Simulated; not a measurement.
# honeycomb AlP bilayer, AB: gap against displacement field D/eps0, fitted and tested on a withheld row

System: honeycomb AlP bilayer, AB, 2 P and 2 Al in the cell. Cell as run: a = 3.849, b = 3.849, c = 37.071 Å, angles 90.0, 90.0, 120.0°, 4 atoms. From the study “The honeycomb AlP bilayer (AB) between two gates”.

Method: plane-wave DFT, PBE-D3(BJ), built-in PAW; response to a displacement field between two gates. The program's warnings: xc potential rough in thin density.

The smaller of the gaps on the path and on the k-mesh, counted as 0 under 0.03 eV.

Results; the value marked ? is withheld:

| displacement field D/eps0 (V/nm) | gap (eV) |
| --- | --- |
| -1.8095 | 0.8982 |
| 0 | 0.8916 |
| 0.90476 | 0.8883 |
| 1.8095 | 0.8850 |
| 2.7143 | ? |
| 3.619 | 0.8784 |

**Question.** Choose a law, fit it, and give the withheld gap (displacement field D/eps0 = 2.7143 V/nm).

**Law.** A field shifts band edges to first order where they sit on different layers and to second order through mixing, so the gap is fitted as a parabola in the field. In symbols, E_g = c0 + c1 D + c2 D², with gap in eV.

**Fit.** Least squares on 5 rows gives c0 = 0.8916, c1 = -0.0036474 and c2 = -2.1218e-9.

| displacement field D/eps0 (V/nm) | computed | fit | computed − fit |
| --- | --- | --- | --- |
| -1.8095 | 0.8982 | 0.89820 | 0.00000 |
| 0 | 0.8916 | 0.89160 | 0.00000 |
| 0.90476 | 0.8883 | 0.88830 | 0.00000 |
| 1.8095 | 0.8850 | 0.88500 | 0.00000 |
| 3.619 | 0.8784 | 0.87840 | 0.00000 |

The linear term is -0.00365 eV per V/nm and the quadratic one -2.1e-9 eV per (V/nm)².

**Prediction.** At displacement field D/eps0 = 2.7143 V/nm the law predicts 0.88170 eV. The computed value is 0.8817 eV, within one unit of its last digit of the prediction. The row lies between fitted rows, so this is an interpolation. The miss is of the size of the rounding of the printed values.

Wall times in the study that this comes from, which may hold more runs than are used here (PBE-D3(BJ), AlP, 4 atoms, k-mesh 42×42×1, cutoff 420 eV), all on 4 threads of Intel Xeon Platinum 8259CL at 2.50GHz (Skylake/Cascade Lake), shared host:

| run | runs | wall time |
| --- | --- | --- |
| SCF, bands and DOS | 3 | 61 to 72 s each |
| SCF and bands | 3 | 60 to 71 s each |

[Hosts, paths, dates, database ids (printed as entryN), source tags and the programs' standing remarks are cut or masked in the printed files.]

[Maps of the electrostatic potential energy from the program leave out the sawtooth potential of an applied field or a dipole correction, so their vacuum need not be flat; planar profiles and work functions include it.]
